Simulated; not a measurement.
## 1T-VS2 bilayer (AA) in a perpendicular field

Aim: how the 1T-VS2 bilayer (AA) screens a field along its normal, and what the field does to its bands. A positive field points along +c.

Program: an electronic-structure code. Level of theory: plane-wave DFT, PBE-D3(BJ), built-in PAW. Results are calculated unless marked as measured.

### 1. The structure

The cell holds 6 atoms: 4 S and 2 V. Cell: a = 3.170 Å, b = 3.170 Å, c = 49.997 Å, α = 90.0°, β = 90.0°, γ = 120.0°. Regions: layer 1: 1T-VS2, 3 atoms (2 S and 1 V); layer 2: 1T-VS2, 3 atoms (2 S and 1 V). Vacuum lies along c.

### 2. Relaxing the slab

The starting cell is a guess, so the in-plane lattice and the atoms are relaxed first, with the slab cut off from its images along the normal.

The input, input.yaml:

```yaml
crystal:
  lattice:
    - [3.17, 0.0, 0.0]
    - [-1.585, 2.74530053, 0.0]
    - [0.0, 0.0, 49.9969847385]
  atoms:
    - { symbol: S, position: [0.6666666667, 0.3333333333, 0.4050244251] }
    - { symbol: V, position: [0.0, 0.0, 0.4375113079], spin: 1.0 }
    - { symbol: S, position: [0.3333333333, 0.6666666667, 0.4699981907] }
    - { symbol: S, position: [0.6666666667, 0.3333333333, 0.5300018093] }
    - { symbol: V, position: [0.0, 0.0, 0.5624886921], spin: 1.0 }
    - { symbol: S, position: [0.3333333333, 0.6666666667, 0.5949755749] }
  periodic: [true, true, false]
magnetization:
  spin_polarized: true
kpoints:
  mp_grid: { grid: [12, 12, 1] }
hamiltonian:
  xc: pbe
  dispersion: d3bj
scf:
  occupations: { method: fermi_dirac, width: 0.05 }
  convergence: { dr2_threshold: 1.0e-09 }
relax:
  f_tol: 0.004
  max_steps: 90
  cell: {}
output:
  write_potential: true
  write_density: true
  volumetric_format: npy
```

Run with:

```
$ dft run input.yaml --threads 4 --pin off --max-ram 6144MiB --backend cpu --events-out ev --progress --plain --runs-dir out
```

Numbers of over 12 decimals in the logs are rounded to 6 here.

Output:

```text
Warning: relax.cell: scf.convergence.dr2_threshold = 1e-9 eV is looser than the 1.57839736399e-10 eV advised for a relaxation that steers and ends on the stress (1e-10 eV for each atom of the cell: 6, times the square of relax.cell.stress_2d_tol = 0.05 N/m over 19.5 Å (the atoms' height at the walk's start and 5 Å past either face), 2.564e-2 GPa, over a crystal's default 0.05). What an SCF threshold leaves in a stress goes as its square root, and in the free energy as the threshold itself, and one threshold admits the most on a small cell: [figures from the program's tests cut] Set scf.convergence.dr2_threshold to 1.57839736399e-10 eV or tighter. [rest of the remark cut]
Engine: dft, x86_64-unknown-linux-gnu
Pseudopotentials: kind: paw
Pseudopotential: S, paw, valence charge 6, recommended cutoff 420 eV (normal), S.paw
Pseudopotential: V, paw, valence charge 13, recommended cutoff 420 eV (normal), V.paw
Functional definition: PBE
  parameter kappa = 0.804
  parameter beta = 0.066725
  exchange = pbe_x(kappa = kappa, mu = beta*pi^2/3)
  correlation = pbe_c(beta = beta)
Crystal: 6 atoms, lattice volume = 435.104 Å³
Basis set: ecut = 420 eV, 8483 PW (Γ), exchange–correlation on 48×48×720 points (8 copies of the dense FFT grid, shifted against one another)
Bands: 32, of which v1, the nominal top of the filled ones, is band 25 counted from 1 (24 counted from 0)
Symmetry: 12 space group operations
Space group: P-3m1 (ITA 164), of the structure as read, at distance tolerance 7.6e-5 Å
Magnetic group: BNS 164.85 (UNI 1315), of the structure as read, at distance tolerance 7.6e-5 Å
k-points: 19 of 144
Non-local potential: S, projectors of the file, l = 0: 2, l = 1: 2, l = 2: 2
Non-local potential: V, projectors of the file, l = 0: 3, l = 1: 2, l = 2: 3, l = 3: 1
PAW form: soft (Blöchl's): semilocal exchange-correlation on the pseudo side does not see the compensation charge
PAW one-centre angular grid: S, 110 points (default); XC on 64 Gauss nodes
PAW one-centre angular grid: V, 590 points (default); XC on 64 Gauss nodes
Initial density: superposition of atomic densities (neutral atoms: chi_scale 0, normalization atom)
Starting moments: Σ|m| = 2 μB on 2 of 6 sites
Initial wavefunctions: pseudopotential atomic-orbital guess
Functional: x = pbe(κ = 0.804, μ = 0.219515), c = pbe(β = 0.066725)
SCF iter   1: F=—  HF=-9441.471630 eV  |F-HF|=—  |Δ(HF+E_count)|=         —  Δρ=1.88e-2 (↑1.88e-2 ↓1.29e-2)  dr2=4.70e0  dr2_m=1.08e-1  M=1.301 μB ∫|m|=1.809 μB  β_m=0.30  ethr=3.10e-3  ⟨swp⟩=14.2  Hψ=8545  notcnv=0
Mixer restart at iter 1: flushing history
preconditioner: auto → LDOS  [metal: Δε(μ)=0.017 eV  Ē_g=7.097 eV  σ=0.050 eV  W_gap=0.08  n_scr=30 (ndim 8)  ℏωp=10.4 eV  f_vac=0.730  D(μ)=2.52/eV (n_scr^D=16)]
spin=Collinear: LDOS preconditioning applied to the charge; magnetization (m = ρ↑ − ρ↓) channel mixes plain (no charge-response kernel on spin).
SCF iter   2: F=—  HF=-9439.944988 eV  |F-HF|=—  |Δ(HF+E_count)|=    1.53e0  Δρ=1.01e-2 (↑1.01e-2 ↓7.06e-3)  dr2=1.22e0  dr2_m=4.38e-2  M=1.299 μB ∫|m|=1.834 μB  β_m=0.42  ethr=3.10e-3  ⟨swp⟩=2.7  Hψ=2327  notcnv=0  defer=22
SCF iter   3: F=—  HF=-9439.608019 eV  |F-HF|=—  |Δ(HF+E_count)|=   3.37e-1  Δρ=3.00e-3 (↑3.00e-3 ↓2.67e-3)  dr2=8.42e-2  dr2_m=7.90e-3  M=1.274 μB ∫|m|=1.817 μB  β_m=0.59  ethr=2.45e-3  ⟨swp⟩=3.5  Hψ=2532  notcnv=0  defer=22
SCF iter   4: F=—  HF=-9439.657030 eV  |F-HF|=—  |Δ(HF+E_count)|=         —  Δρ=2.54e-3 (↑2.54e-3 ↓1.82e-3)  dr2=4.77e-3  dr2_m=1.85e-2  M=1.078 μB ∫|m|=1.577 μB  β_m=0.59  ethr=1.68e-4  ⟨swp⟩=3.4  Hψ=2647  notcnv=0  defer=22
SCF iter   5: F=—  HF=-9439.655450 eV  |F-HF|=—  |Δ(HF+E_count)|=   1.58e-3  Δρ=1.26e-3 (↑1.10e-3 ↓1.26e-3)  dr2=6.69e-4  dr2_m=5.42e-3  M=1.053 μB ∫|m|=1.525 μB  β_m=0.79  ethr=9.54e-6  ⟨swp⟩=3.1  Hψ=2687  notcnv=0  defer=20
SCF iter   6: F=—  HF=-9439.655962 eV  |F-HF|=—  |Δ(HF+E_count)|=   5.12e-4  Δρ=5.54e-4 (↑5.53e-4 ↓5.54e-4)  dr2=7.20e-5  dr2_m=1.21e-3  M=0.986 μB ∫|m|=1.404 μB  β_m=0.90  ethr=1.34e-6  ⟨swp⟩=3.3  Hψ=2655  notcnv=0  defer=20
SCF iter   7: F=—  HF=-9439.656153 eV  |F-HF|=—  |Δ(HF+E_count)|=   1.91e-4  Δρ=2.44e-4 (↑2.44e-4 ↓1.87e-4)  dr2=3.09e-5  dr2_m=1.81e-4  M=0.934 μB ∫|m|=1.312 μB  β_m=0.95  ethr=1.44e-7  ⟨swp⟩=3.6  Hψ=2908  notcnv=0  defer=18
SCF iter   8: F=—  HF=-9439.656218 eV  |F-HF|=—  |Δ(HF+E_count)|=   6.49e-5  Δρ=5.94e-5 (↑3.75e-5 ↓5.94e-5)  dr2=2.72e-5  dr2_m=5.70e-6  M=0.899 μB ∫|m|=1.256 μB  β_m=0.79  ethr=6.18e-8  ⟨swp⟩=3.4  Hψ=2861  notcnv=0  defer=18
SCF iter   9: F=—  HF=-9439.656212 eV  |F-HF|=—  |Δ(HF+E_count)|=   5.62e-6  Δρ=1.70e-5 (↑1.53e-5 ↓1.70e-5)  dr2=3.74e-7  dr2_m=9.78e-7  M=0.891 μB ∫|m|=1.243 μB  β_m=0.90  ethr=5.44e-8  ⟨swp⟩=2.8  Hψ=2317  notcnv=0  defer=16
SCF iter  10: F=—  HF=-9439.656214 eV  |F-HF|=—  |Δ(HF+E_count)|=   1.87e-6  Δρ=8.14e-6 (↑8.14e-6 ↓4.56e-6)  dr2=5.23e-7  dr2_m=7.40e-8  M=0.887 μB ∫|m|=1.237 μB  β_m=0.84  ethr=7.48e-10  ⟨swp⟩=3.7  Hψ=3197  notcnv=0  defer=16
SCF iter  11: F=—  HF=-9439.656214 eV  |F-HF|=—  |Δ(HF+E_count)|=   1.79e-8  Δρ=2.20e-6 (↑2.20e-6 ↓1.39e-6)  dr2=4.72e-8  dr2_m=4.46e-9  M=0.886 μB ∫|m|=1.237 μB  β_m=0.78  ethr=7.48e-10  ⟨swp⟩=2.3  Hψ=2209  notcnv=0  defer=16
SCF iter  12: F=—  HF=-9439.656214 eV  |F-HF|=—  |Δ(HF+E_count)|=   3.55e-9  Δρ=5.30e-7 (↑5.30e-7 ↓3.20e-7)  dr2=8.64e-10  dr2_m=5.37e-10  M=0.886 μB ∫|m|=1.236 μB  β_m=0.89  ethr=9.44e-11  ⟨swp⟩=3.5  Hψ=2573  notcnv=0  defer=16
SCF iter  13: F=-9439.656214 eV  HF=-9439.656214 eV  |F-HF|=3.64e-10  |Δ(HF+E_count)|=   9.84e-9  Δρ=1.11e-7 (↑1.11e-7 ↓7.00e-8)  dr2=9.12e-11  dr2_m=2.09e-11  M=0.886 μB ∫|m|=1.237 μB  ethr=1.73e-12  ⟨swp⟩=7.4  Hψ=9217  notcnv=0
SCF 1 converged in 13 iterations: F = -9439.656214 eV  dr2 = 9.12e-11
  greatest PAW one-centre occupation: 1.000 electrons in one spin orbital (limit 2), on the V atom at site 4 (counted from 0), in its partial waves of l = 0
relax step   1: F+E_penalty+E_count = -9439.65621385 eV  Δ(F+E_penalty+E_count) = +0.000e0 eV  max|allowed force component| = 1.983e0 eV/Å  Δτ_max = 0.0000 Å  P = -9.463 N/m  Ω = 435.104 Å³  fix = [c, alpha, beta]  reactions: c -0.000 N/m  (13 SCF iters, accepted)
Crystal: 6 atoms, lattice volume = 439.083 Å³
Basis set: ecut = 420 eV, 8675 PW (Γ), exchange–correlation on 48×48×720 points (8 copies of the dense FFT grid, shifted against one another)
Initial density: handed on by an earlier stage of this run
Starting moments: Σ|m| = 2 μB on 2 of 6 sites; this step starts from the density that it was given
Initial wavefunctions: those handed on with the density
[...]
relax step   5: F+E_penalty+E_count = -9440.39353432 eV  Δ(F+E_penalty+E_count) = -1.048e-2 eV  max|allowed force component| = 1.148e-1 eV/Å  Δτ_max = 0.0800 Å  P = -0.050 N/m  Ω = 426.311 Å³  energy of the carried Pulay correction = +2.896e-4 eV  fix = [c, alpha, beta]  reactions: c -0.000 N/m  (12 SCF iters, accepted)
[...]
relax step   6: F+E_penalty+E_count = -9440.39423642 eV  Δ(F+E_penalty+E_count) = -7.021e-4 eV  max|allowed force component| = 1.749e-2 eV/Å  Δτ_max = 0.0157 Å  P = +0.031 N/m  Ω = 425.675 Å³  energy of the carried Pulay correction = +3.108e-4 eV  fix = [c, alpha, beta]  reactions: c +0.000 N/m  (10 SCF iters, accepted)
[...]
relax step   7: F+E_penalty+E_count = -9440.39426262 eV  Δ(F+E_penalty+E_count) = -2.620e-5 eV  max|allowed force component| = 6.326e-4 eV/Å  Δτ_max = 0.0017 Å  P = +0.004 N/m  Ω = 425.914 Å³  energy of the carried Pulay correction = +3.028e-4 eV  fix = [c, alpha, beta]  reactions: c +0.000 N/m  (8 SCF iters, accepted)
Initial wavefunctions: pseudopotential atomic-orbital guess (no wavefunctions were taken with the density)
iter 1 solved again at ethr=9.93e-8 eV; its pass at ethr=3.10e-3 eV (dr2=4.97e-5 eV) is discarded
SCF iter   1: F=—  HF=-9440.393994 eV  |F-HF|=—  |Δ(HF+E_count)|=         —  Δρ=6.67e-6 (↑6.62e-6 ↓6.67e-6)  dr2=5.54e-7  dr2_m=1.99e-11  M=-0.000 μB ∫|m|=0.000 μB  β_m=0.65  ethr=9.93e-8  ⟨swp⟩=6.4  Hψ=14806  notcnv=0
preconditioner: auto → LDOS  [metal: Δε(μ)=0.062 eV  Ē_g=6.974 eV  σ=0.050 eV  W_gap=0.30  n_scr=26 (ndim 8)  ℏωp=10.5 eV  f_vac=0.752  D(μ)=4.07/eV (n_scr^D=20)]
spin=Collinear: LDOS preconditioning applied to the charge; magnetization (m = ρ↑ − ρ↓) channel mixes plain (no charge-response kernel on spin).
SCF iter   2: F=—  HF=-9440.393904 eV  |F-HF|=—  |Δ(HF+E_count)|=   9.02e-5  Δρ=3.82e-6 (↑3.73e-6 ↓3.82e-6)  dr2=2.12e-7  dr2_m=1.60e-11  M=-0.000 μB ∫|m|=0.000 μB  β_m=0.55  ethr=1.11e-9  ⟨swp⟩=3.2  Hψ=2862  notcnv=0
SCF iter   3: F=—  HF=-9440.393904 eV  |F-HF|=—  |Δ(HF+E_count)|=   2.17e-8  Δρ=9.19e-7 (↑8.67e-7 ↓9.19e-7)  dr2=1.08e-8  dr2_m=1.63e-11  M=-0.000 μB ∫|m|=0.000 μB  β_m=0.59  ethr=4.23e-10  ⟨swp⟩=2.9  Hψ=1809  notcnv=0
SCF iter   4: F=—  HF=-9440.393904 eV  |F-HF|=—  |Δ(HF+E_count)|=   9.68e-8  Δρ=2.94e-7 (↑2.69e-7 ↓2.94e-7)  dr2=4.74e-10  dr2_m=1.21e-11  M=-0.000 μB ∫|m|=0.000 μB  β_m=0.63  ethr=2.17e-11  ⟨swp⟩=3.5  Hψ=2793  notcnv=0
SCF iter   5: F=-9440.393904 eV  HF=-9440.393904 eV  |F-HF|=6.17e-9  |Δ(HF+E_count)|=   3.14e-8  Δρ=1.47e-7 (↑1.14e-7 ↓1.47e-7)  dr2=3.32e-10  dr2_m=2.48e-12  M=-0.000 μB ∫|m|=0.000 μB  ethr=1.00e-12  ⟨swp⟩=10.3  Hψ=9710  notcnv=0
the starting moments were not kept: the SCF closed with an absolute magnetisation of 4.1e-5 μB, where they sum to 2 μB in size (2 sites). That is at most 0.1 of that sum. Measured as dr2_m measures the in/out step, that magnetisation stands 4.3e-10 eV from none, at or under the dr2_threshold of 1.0e-9 eV: it is no larger than a step whose dr2_m would equal this threshold.
SCF 8 converged in 5 iterations: F = -9440.393904 eV  dr2 = 3.32e-10
relax step   8: F+E_penalty+E_count = -9440.39390420 eV  Δ(F+E_penalty+E_count) = +3.584e-4 eV  max|allowed force component| = 6.462e-4 eV/Å  Δτ_max = 0.0000 Å  P = +0.011 N/m  Ω = 425.914 Å³  fix = [c, alpha, beta]  reactions: c +0.000 N/m  stress off target by 1.09e-2 N/m on what of the cell is left free  SCF on the basis re-selected at this cell (its energy is not comparable with the rows above)  (5 SCF iters)
basis re-selected at this cell: Δ(F+E_penalty+E_count) = +3.584e-4 eV, ΔP = +0.007 N/m vs the last step (what re-selecting the basis moved, of the pressure what is left beyond the Pulay correction that the steps carried, after the strain that the cell walked since its last selection, with what the two solves' SCF thresholds leave and, on support functions, any second-order correction that the steps lacked; it is no m [...]
WARN: The input density's exchange-correlation potential varies sharply where the density is thin. Do not read a vacuum level from v_tot or v_xc, or from such a field of the output density. On a cell that repeats whose density bears no net charge and no dipole along the vacuum's axis use v_es (v_loc + v_h of the components); under efield.dipole_correction with no amplitude use v_es + v_field, which holds any external [...]
SCF converged after 5 iterations
Magnetization: -0.0000 μB (25.0000 up, 25.0000 down)
Absolute magnetization: 0.0000 μB (∫|ρ↑−ρ↓|, with the PAW one-centre terms)
Spin contamination: 0.0000 ħ² per cell (⟨S²⟩ above its minimum at these occupations)
Per-site moments (μB) at R_I (Å): [(9.94132472684914e-7, 0.966802), (-1.4087287049311469e-5, 0.959653), (8.052361189822777e-7, 0.959653), (8.052361189765313e-7, 0.959653), (-1.4087287049227057e-5, 0.959653), (9.941324726838603e-7, 0.966802)]
Free energy (F): -9440.393904 eV
Harris-Foulkes:  -9440.393904 eV  (|F-HF|=6.17e-9)
Internal energy: -9440.359590 eV  (E = F + TS)
E sigma→0 (E₀):  -9440.376747 eV
Entropy (-TS):   -0.034314 eV (-5.719 meV/atom)
Fermi energy:    -5.520177 eV
--- Per-component energies (eV) ---
  E_band       = -1183.460619
  E_kinetic    = 1102.854210
  E_local      = -242549.080941  (includes V_loc(G=0)·N_el)
  E_nonlocal   = 20.080213
  E_hartree    = 120669.107364
  E_xc         = -651.164220
  E_vxc        = -683.037169  (∫ρ·V_xc dr)
  E_paw        = -4624.919880  (= ΣΔE_a)
  E_vpaw       = -412.494061  (= ΣTr[D̂ρ^β])
  E_aug_tail   = 0.000528  (compensation charges beyond the density's cutoff)
  E_ewald      = 116594.962734
  E_disp       = -2.199599  (pairwise vdW)
  E_smearing   = -0.034314  (= −TS)
  E_closure    = 0.000000  (closes the sum)
  Σ components = -9440.393904   (vs F -9440.393904, Δ=0.00e0)
--- Forces (eV/Å), atoms counted from 1 ---
  atom   1  S     -0.00000000    -0.00000000     0.00051362
  atom   2  V      0.00000000    -0.00000000    -0.00064617
  atom   3  S      0.00000000     0.00000000     0.00052992
  atom   4  S      0.00000000     0.00000000    -0.00052992
  atom   5  V      0.00000000     0.00000000     0.00064617
  atom   6  S      0.00000000     0.00000000    -0.00051362
  max |Σ_I F_I| component: 2.31e-18 eV/Å
--- 2D stress c σ (N/m, compression-positive) ---
        0.010862      -0.000000      -0.000000
       -0.000000       0.010862      -0.000000
       -0.000000      -0.000000       0.000000
  P = ½ c Tr σ = 0.0109 N/m
--- Band table (eV; the first three rows and the last of 38) ---
  k-point 0 ↑: bands = [... 21 lower, -5.6212, -5.6129, -5.6129, -5.5527, -5.0456, -5.0456, -4.9321, -4.9321, ... 3 higher]
  k-point 1 ↑: bands = [... 21 lower, -6.1920, -6.0000, -5.9469, -5.5906, -5.2858, -4.7864, -4.7292, -4.6467, ... 3 higher]
  k-point 2 ↑: bands = [... 21 lower, -6.6298, -6.4861, -6.4037, -5.7113, -5.4739, -4.6224, -4.4302, -4.3373, ... 3 higher]
  k-point 18 ↓: bands = [... 21 lower, -8.6515, -8.4227, -8.4227, -4.6284, -4.6284, -4.5063, -4.5005, -4.3512, ... 3 higher]
  the weakly bound empty levels are not read free of the cell's end (no_gap_told)
--- Relaxed structure (7 steps of the walk, 7 accepted, 1 SCFs on fresh bases) ---
  F+E_penalty+E_count = -9440.39390420 eV   max|allowed force component| = 6.462e-4 eV/Å   (the final SCF, on the basis selected at the relaxed cell)
  cell:  # Å, volume = 425.9136 Å³
    - [3.136343, 0, 0]
    - [-1.568171, 2.716153, 0]
    - [0, 0, 49.9969847385]
  atoms:
    - { symbol: S, position: [0.666667, 0.333333, 0.414010] }
    - { symbol: V, position: [-7.310132988564409e-18, 0, 0.443773] }
    - { symbol: S, position: [0.333333, 0.666667, 0.472988] }
    - { symbol: S, position: [0.666667, 0.333333, 0.527012] }
    - { symbol: V, position: [7.31013298856441e-18, 0, 0.556227] }
    - { symbol: S, position: [0.333333, 0.666667, 0.585990] }
```

Elapsed: 73 s, on 4 threads of Intel Xeon 6975P-C (Granite Rapids), shared host; peak memory 1.2 GiB; 4.5 min of CPU time.

Step by step:

```
step  energy less that of the first step (eV)  largest force component (eV/Å)  volume (Å³)
   1                                   0.0000                          1.9826       435.10
   2                                  -0.6504                          0.1192       439.08
   3                                  -0.7259                          0.1567       428.51
   4                                  -0.7268                          0.1564       424.55
   5                                  -0.7373                          0.1148       426.31
   6                                  -0.7380                          0.0175       425.67
   7                                  -0.7380                          0.0006       425.91
  8*                                  -0.7377                          0.0006       425.91
```

Relaxation steps marked * repeat the geometry before them on a plane-wave basis chosen anew for their cell, so energy and pressure can jump there.

Forces are held to the 12 operations that the run works with; a distortion that breaks them can't arise in this run.

```
cell as run  before  after  change
      a (Å)   3.170  3.136  -1.1 %
      b (Å)   3.170  3.136  -1.1 %
```

The atoms that moved most (Å, along periodic axes as changes of fractional coordinates times the final cell, across vacuum about the mean position):

```
atom     dx     dy      dz  length
  S6  0.000  0.000  -0.449   0.449
  S1  0.000  0.000   0.449   0.449
  V2  0.000  0.000   0.313   0.313
  V5  0.000  0.000  -0.313   0.313
  S4  0.000  0.000  -0.149   0.149
  S3  0.000  0.000   0.149   0.149
```

Final coordinates:

```xyz
6
Lattice="3.1363 0.0000 0.0000 -1.5682 2.7162 0.0000 0.0000 0.0000 49.9970" Properties=species:S:1:pos:R:3
S     1.5682    0.9054   20.6993
V     0.0000    0.0000   22.1873
S     0.0000    1.8108   23.6479
S     1.5682    0.9054   26.3490
V     0.0000    0.0000   27.8097
S     0.0000    1.8108   29.2977
```

Numbers from this step:

```
energy at zero smearing : -9440.3767 eV
```

The lattice constant a goes from 3.170 to 3.136 Å.

(Part 1 of 3 ends here.)

[Logs are printed without paths, hosts, clocks, repeated set-up lines and the standing remarks that a program may print on its own settings, such as how far it seeks lower states.]

[Hosts, paths, dates, database ids (printed as entryN), source tags and the programs' standing remarks are cut or masked in the printed files.]

[Maps of the electrostatic potential energy from the program leave out the sawtooth potential of an applied field or a dipole correction, so their vacuum need not be flat; planar profiles and work functions include it.]
